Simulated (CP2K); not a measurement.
# Core excitations of isocyanobenzene

Where do the core excitations of isocyanobenzene lie (C K edge), and which settings decide that?

Calculated with CP2K 2026.2; linear-response TDDFT with core-valence separation, all-electron GAPW.

This is a report of a sequence of runs, with most program output left out.

### Step 1. The structure

Bond lengths: C1–N2 1.172 Å, N2–C3 1.388 Å, C3–C4 1.394 Å, C4–C5 1.394 Å, C5–C6 1.397 Å, C6–C7 1.397 Å, C3–C8 1.394 Å, C7–C8 1.394 Å, C4–H9 1.086 Å, C5–H10 1.087 Å, C6–H11 1.088 Å, C7–H12 1.087 Å, C8–H13 1.086 Å. Angles: C1–N2–C3 180.0°, N2–C3–C4 119.2°, N2–C3–C8 119.2°, C4–C3–C8 121.5°, C3–C4–C5 119.1°, C3–C4–H9 120.6°, C5–C4–H9 120.3°, C4–C5–C6 120.0°, C4–C5–H10 120.1°, C6–C5–H10 120.0°, C5–C6–C7 120.3°, C5–C6–H11 119.8°, C7–C6–H11 119.8°, C6–C7–C8 120.0°.

### Step 2. Relaxing the start structure

The start structure is a rough guess, built from the bonding pattern.

Contents of run.inp:

```
&GLOBAL
  PROJECT mol
  RUN_TYPE GEO_OPT
  PRINT_LEVEL LOW
  PREFERRED_DIAG_LIBRARY SCALAPACK
&END GLOBAL
&MOTION
  &GEO_OPT
    OPTIMIZER BFGS
    MAX_ITER 60
    MAX_FORCE 6.0E-4
    MAX_DR 6.0E-3
    RMS_DR 3.0E-3
  &END GEO_OPT
&END MOTION
&FORCE_EVAL
  &DFT
    BASIS_SET_FILE_NAME BASIS_MOLOPT_UZH
    POTENTIAL_FILE_NAME POTENTIAL_UZH
    CHARGE 0
    &MGRID
      CUTOFF 320
      REL_CUTOFF 40
    &END MGRID
    &SCF
      EPS_SCF 1.0E-6
      MAX_SCF 60
    &END SCF
    &XC
      &XC_FUNCTIONAL PBE
      &END XC_FUNCTIONAL
    &END XC
  &END DFT
  &SUBSYS
    &CELL
      ABC 14 14 14
      PERIODIC XYZ
    &END CELL
    &TOPOLOGY
      &CENTER_COORDINATES
      &END CENTER_COORDINATES
    &END TOPOLOGY
    &COORD
      C     3.553400    0.641000   -0.160600
      N     2.401100    0.433100   -0.108500
      C     1.036400    0.186900   -0.046800
      C     0.153600    1.262700    0.029600
      C    -1.216600    1.011600    0.091400
      C    -1.686900   -0.304300    0.076200
      C    -0.790500   -1.373600   -0.000700
      C     0.581100   -1.130200   -0.062800
      H     0.525300    2.283500    0.041000
      H    -1.919800    1.838900    0.151400
      H    -2.756400   -0.497200    0.124500
      H    -1.163500   -2.395000   -0.012100
      H     1.282800   -1.957300   -0.122700
    &END COORD
    &KIND C
      BASIS_SET TZV2P-MOLOPT-PBE-GTH-q4
      POTENTIAL GTH-PBE-q4
    &END KIND
    &KIND N
      BASIS_SET TZV2P-MOLOPT-PBE-GTH-q5
      POTENTIAL GTH-PBE-q5
    &END KIND
    &KIND H
      BASIS_SET TZV2P-MOLOPT-PBE-GTH-q1
      POTENTIAL GTH-PBE-q1
    &END KIND
  &END SUBSYS
&END FORCE_EVAL
```

Started as:

```sh
$ OMP_NUM_THREADS=2 cp2k.psmp -i run.inp -o run.out
```

It took 5.5 min on 2 threads of Intel Xeon 6975P-C (Granite Rapids), shared host; peak memory 1.6 GiB.

The optimisation converged. Bond lengths (Å): C1–N2 1.186, N2–C3 1.388, C3–C4 1.403, C3–C8 1.403, C4–C5 1.395, C5–C6 1.399, C6–C7 1.399, C7–C8 1.395, C–H 1.089.

### Step 3. C K edge, PBEh(45%), aug-cc-pVDZ

One atom of each bonding pattern is excited: C1 (bonded to N), C3 (bonded to 2 C and N), C4 (bonded to 2 C and H), counted 2 times, C5 (bonded to 2 C and H), counted 2 times and C6 (bonded to 2 C and H).

Contents of run.inp:

```
&GLOBAL
  PROJECT mol
  RUN_TYPE ENERGY
  PRINT_LEVEL LOW
  PREFERRED_DIAG_LIBRARY SCALAPACK
&END GLOBAL
&FORCE_EVAL
  &DFT
    BASIS_SET_FILE_NAME EMSL_BASIS_SETS
    POTENTIAL_FILE_NAME POTENTIAL
    AUTO_BASIS RI_XAS MEDIUM
    CHARGE 0
    &MGRID
      CUTOFF 300
      REL_CUTOFF 50
      NGRIDS 5
    &END MGRID
    &QS
      METHOD GAPW
    &END QS
    &POISSON
      PERIODIC NONE
      PSOLVER WAVELET
    &END POISSON
    &SCF
      SCF_GUESS ATOMIC
      EPS_SCF 1.0E-07
      MAX_SCF 60
    &END SCF
    &XC
      &XC_FUNCTIONAL
        &HYB_GGA_XC_PBEH
          _BETA 0.45
        &END HYB_GGA_XC_PBEH
      &END XC_FUNCTIONAL
      &HF
        FRACTION 0.45
        &MEMORY
          MAX_MEMORY 4800
        &END MEMORY
      &END HF
    &END XC
    &XAS_TDP
      &DONOR_STATES
        DEFINE_EXCITED BY_INDEX
        ATOM_LIST 1 3 4 5 6
        STATE_TYPES 1s 1s 1s 1s 1s
        N_SEARCH 8
        LOCALIZE
      &END DONOR_STATES
      TAMM_DANCOFF T
      N_EXCITED 30
      GRID C 150 200
      &KERNEL
        RI_REGION 3
        &XC_FUNCTIONAL
          &HYB_GGA_XC_PBEH
            _BETA 0.45
          &END HYB_GGA_XC_PBEH
        &END XC_FUNCTIONAL
        &EXACT_EXCHANGE
          FRACTION 0.45
        &END EXACT_EXCHANGE
      &END KERNEL
    &END XAS_TDP
    &LOCALIZE
    &END LOCALIZE
  &END DFT
  &SUBSYS
    &CELL
      ABC 15 15 15
      PERIODIC NONE
    &END CELL
    &TOPOLOGY
      &CENTER_COORDINATES
      &END CENTER_COORDINATES
    &END TOPOLOGY
    &COORD
      C     3.570213    0.668497   -0.139763
      N     2.404943    0.454361   -0.096148
      C     1.042267    0.197555   -0.041777
      C     0.136572    1.266596    0.032124
      C    -1.231588    0.998797    0.087071
      C    -1.696047   -0.320340    0.069633
      C    -0.785712   -1.379390   -0.005992
      C     0.585267   -1.128876   -0.062005
      H     0.513858    2.287709    0.044482
      H    -1.938013    1.826509    0.142623
      H    -2.765659   -0.521942    0.114128
      H    -1.143519   -2.408301   -0.022909
      H     1.307419   -1.941174   -0.121469
    &END COORD
    &KIND C
      BASIS_SET aug-cc-pVDZ
      POTENTIAL ALL
    &END KIND
    &KIND N
      BASIS_SET aug-cc-pVDZ
      POTENTIAL ALL
    &END KIND
    &KIND H
      BASIS_SET aug-cc-pVDZ
      POTENTIAL ALL
    &END KIND
  &END SUBSYS
&END FORCE_EVAL
```

Run time: 2.5 min. Hardware: 2 threads; peak memory 3.1 GiB.

229 basis functions. The leading line of an atom is its first one with 35 % of the strongest within 2.5 eV of its lowest line over the strength cut. The first lines with a strength over 0.0015, states within 0.01 eV together:

```
                             atom  energy (eV)  states  strength, one atom
                 C1 (bonded to N)       281.37       1              0.0648
                                        281.69       1              0.0716
                                        286.20       1              0.0039
                                        286.59       1              0.0017
                                        287.18       1              0.0058
                                        288.27       1              0.0041
                                        288.34       1              0.0018
         C3 (bonded to 2 C and N)       282.77       1              0.0480
                                        286.55       1              0.0071
                                        287.14       1              0.0076
                                        287.39       1              0.0165
                                        288.05       1              0.0016
                                        288.14       1              0.0028
                                        288.93       1              0.0099
C4 (bonded to 2 C and H), 2 alike       281.33       1              0.0514
                                        284.73       1              0.0123
                                        285.66       1              0.0041
                                        285.87       1              0.0021
                                        286.27       1              0.0026
                                        286.44       1              0.0022
                                        286.52       1              0.0018
C5 (bonded to 2 C and H), 2 alike       281.42       1              0.0526
                                        284.52       1              0.0114
                                        285.65       1              0.0017
                                        286.22       1              0.0063
                                        286.25       1              0.0023
                                        287.46       1              0.0070
                                        287.49       1              0.0017
         C6 (bonded to 2 C and H)       281.25       1              0.0510
                                        284.47       1              0.0113
                                        285.70       1              0.0034
                                        286.21       1              0.0088
                                        287.45       1              0.0053
                                        288.20       1              0.0044
                                        288.34       2              0.0073
```

On this uncorrected scale the thresholds (GW2X ionisation energy less its shift, from the run below) lie at C1 287.4, C3 288.2, C4 286.8, C5 286.7 and C6 286.7 eV; lines above them are discretised continuum.

Broadened with Gaussians of full width 0.5 eV, alike atoms added (oscillator strength per eV; rows of zeros left out):

```
E (eV)    sum     C1     C3     C4
280.75  0.014  0.002  0.000  0.005
281.00  0.160  0.027  0.000  0.058
281.25  0.538  0.119  0.000  0.180
281.50  0.566  0.193  0.000  0.140
281.75  0.247  0.154  0.000  0.027
282.00  0.053  0.047  0.000  0.001
282.25  0.009  0.004  0.005  0.000
282.50  0.041  0.000  0.041  0.000
282.75  0.090  0.000  0.090  0.000
283.00  0.051  0.000  0.049  0.001
283.25  0.009  0.000  0.007  0.002
283.50  0.001  0.000  0.000  0.001
284.00  0.004  0.000  0.000  0.000
284.25  0.035  0.000  0.000  0.003
284.50  0.089  0.000  0.000  0.025
284.75  0.079  0.000  0.000  0.046
285.00  0.026  0.000  0.000  0.021
285.25  0.007  0.000  0.000  0.005
285.50  0.024  0.000  0.000  0.014
285.75  0.044  0.001  0.000  0.022
286.00  0.062  0.005  0.001  0.018
286.25  0.091  0.008  0.006  0.022
286.50  0.073  0.007  0.014  0.024
286.75  0.038  0.006  0.012  0.012
287.00  0.040  0.011  0.019  0.004
287.25  0.091  0.015  0.039  0.009
287.50  0.112  0.007  0.032  0.025
287.75  0.066  0.003  0.011  0.024
288.00  0.071  0.006  0.009  0.031
288.25  0.113  0.011  0.007  0.046
288.50  0.090  0.007  0.005  0.031
288.75  0.062  0.002  0.017  0.017
289.00  0.063  0.005  0.031  0.012
289.25  0.074  0.008  0.032  0.012
289.50  0.102  0.006  0.026  0.019
```

### Step 4. GW2X correction, C K edge

Changed: GW2X switched on. The orbitals of the earlier run with this functional and basis are copied in, so most of the SCF is skipped.

Edit run.inp of step 3 so:

```diff
@@ -25,3 +25,3 @@
     &SCF
-      SCF_GUESS ATOMIC
+      SCF_GUESS RESTART
       EPS_SCF 1.0E-07
@@ -64,2 +64,4 @@
       &END KERNEL
+      &GW2X
+      &END GW2X
     &END XAS_TDP
```

Elapsed: 67 s, on 2 threads; peak memory 3.3 GiB.

The closing ENERGY line (-322.424 Ha) differs from the SCF total energy (-324.131 Ha); it is printed after the GW2X step and isn't used here.

Against PBEh(45%) in aug-cc-pVDZ, the leading lines move by +7.08 eV (C1, to 288.45), +5.36 eV (C3, to 288.13), +5.63 eV (C4, to 286.96), +5.76 eV (C5, to 287.18) and +5.73 eV (C6, to 286.98).

```
atom  GW2X shift (eV)  core ionisation energy (eV)  leading line (eV)  term value (eV)
  C1             7.08                       294.46             288.45             6.01
  C3             5.36                       293.59             288.13             5.46
  C4             5.63                       292.45             286.96             5.49
  C5             5.75                       292.48             287.18             5.30
  C6             5.73                       292.41             286.98             5.43
```

### Step 5. Another basis, C K edge

Changed: basis from aug-cc-pVDZ to 6-311G**.

Edit run.inp of step 3 so:

```diff
@@ -93,3 +93,3 @@
     &KIND C
-      BASIS_SET aug-cc-pVDZ
+      BASIS_SET 6-311G**
       POTENTIAL ALL
@@ -97,3 +97,3 @@
     &KIND N
-      BASIS_SET aug-cc-pVDZ
+      BASIS_SET 6-311G**
       POTENTIAL ALL
@@ -101,3 +101,3 @@
     &KIND H
-      BASIS_SET aug-cc-pVDZ
+      BASIS_SET 6-311G**
       POTENTIAL ALL
```

It took 93 s on 2 threads; peak memory 2 GiB; 2.5 min of CPU time.

Against PBEh(45%) in aug-cc-pVDZ, the leading lines move by -0.30 eV (C1, to 281.07), -0.24 eV (C3, to 282.53), -0.22 eV (C4, to 281.11), -0.25 eV (C5, to 281.17) and -0.24 eV (C6, to 281.01); the strength of C1's goes from 0.0648 to 0.0680.

```
                             atom  energy (eV)  states  strength, one atom
                 C1 (bonded to N)       281.07       1              0.0680
                                        281.40       1              0.0749
                                        286.04       1              0.0051
                                        287.22       1              0.0022
         C3 (bonded to 2 C and N)       282.53       1              0.0500
                                        286.90       1              0.0240
                                        287.15       1              0.0086
                                        288.72       1              0.0160
C4 (bonded to 2 C and H), 2 alike       281.11       1              0.0532
                                        285.00       1              0.0220
                                        285.78       1              0.0031
                                        286.89       1              0.0056
C5 (bonded to 2 C and H), 2 alike       281.17       1              0.0543
                                        284.80       1              0.0200
                                        286.52       1              0.0054
                                        286.90       1              0.0043
         C6 (bonded to 2 C and H)       281.01       1              0.0526
                                        284.77       1              0.0200
                                        286.34       1              0.0075
                                        286.85       1              0.0046
```

### Step 6. A changed run, C K edge

In this try the input is made faulty on purpose, to show what that does.

Edit run.inp of step 3 so:

```diff
@@ -25,3 +25,3 @@
     &SCF
-      SCF_GUESS ATOMIC
+      SCF_GUESS RESTART
       EPS_SCF 1.0E-07
@@ -52,3 +52,3 @@
       N_EXCITED 30
-      GRID C 150 200
+      GRID C 10 15
       &KERNEL
```

It took 37 s on 2 threads; peak memory 3 GiB.

The input has a fault: the atomic grid of the kernel is far too coarse. Against PBEh(45%) in aug-cc-pVDZ, the leading lines move by +0.01 eV (C1, to 281.38), +0.01 eV (C3, to 282.78), +0.02 eV (C4, to 281.35), +0.02 eV (C5, to 281.44) and +0.02 eV (C6, to 281.27).

```
                             atom  energy (eV)  states  strength, one atom
                 C1 (bonded to N)       281.38       1              0.0647
                                        281.69       1              0.0716
                                        286.20       1              0.0039
                                        286.59       1              0.0017
         C3 (bonded to 2 C and N)       282.78       1              0.0478
                                        286.55       1              0.0070
                                        287.14       1              0.0076
                                        287.39       1              0.0163
C4 (bonded to 2 C and H), 2 alike       281.35       1              0.0512
                                        284.74       1              0.0122
                                        285.66       1              0.0041
                                        285.87       1              0.0020
C5 (bonded to 2 C and H), 2 alike       281.44       1              0.0524
                                        284.52       1              0.0113
                                        285.65       1              0.0017
                                        286.22       1              0.0063
         C6 (bonded to 2 C and H)       281.27       1              0.0507
                                        284.48       1              0.0111
                                        285.71       1              0.0034
                                        286.21       1              0.0088
```

### Step 7. The C K edge level by level

```
           level  exact exchange (%)  C1 (eV)  C3 (eV)  C4 (eV)  C5 (eV)  C6 (eV)
       PBEh(45%)                  45   281.37   282.77   281.33   281.42   281.25
PBEh(45%) + GW2X                  45   288.45   288.13   286.96   287.18   286.98
```

Leading lines.

### Step 8. Outcome

- C 1s ionisation energy, PBEh(45%) + GW2X: C1 294.46, C3 293.59, C4 292.45, C5 292.48 and C6 292.41 eV
- C K edge, leading lines, PBEh(45%) + GW2X: C1 288.45 eV, C3 288.13 eV, C4 286.96 eV, C5 287.18 eV and C6 286.98 eV

At PBEh(45%) + GW2X the leading lines run from C4 (bonded to 2 C and H) to C1 (bonded to N) over 1.49 eV. Not shown: PBE at the C K edge, which gave a spurious low root or one that runs against the share of exact exchange. Lines are vertical, at one geometry, with no vibrational structure. GW2X ionisation energies and lines can be off by 1 to 2 eV either way, and a good line position may hide errors that cancel. These values hold no scalar relativity, about 0.1 eV for C 1s. Rydberg lines, and the discretised continuum above threshold, depend on the basis and the box.

[Logs are printed without paths, hosts, clocks, repeated set-up lines and the standing remarks that a program may print on its own settings, such as how far it seeks lower states.]

[Hosts, paths, dates, database ids (printed as entryN), source tags and the programs' standing remarks are cut or masked in the printed files.]
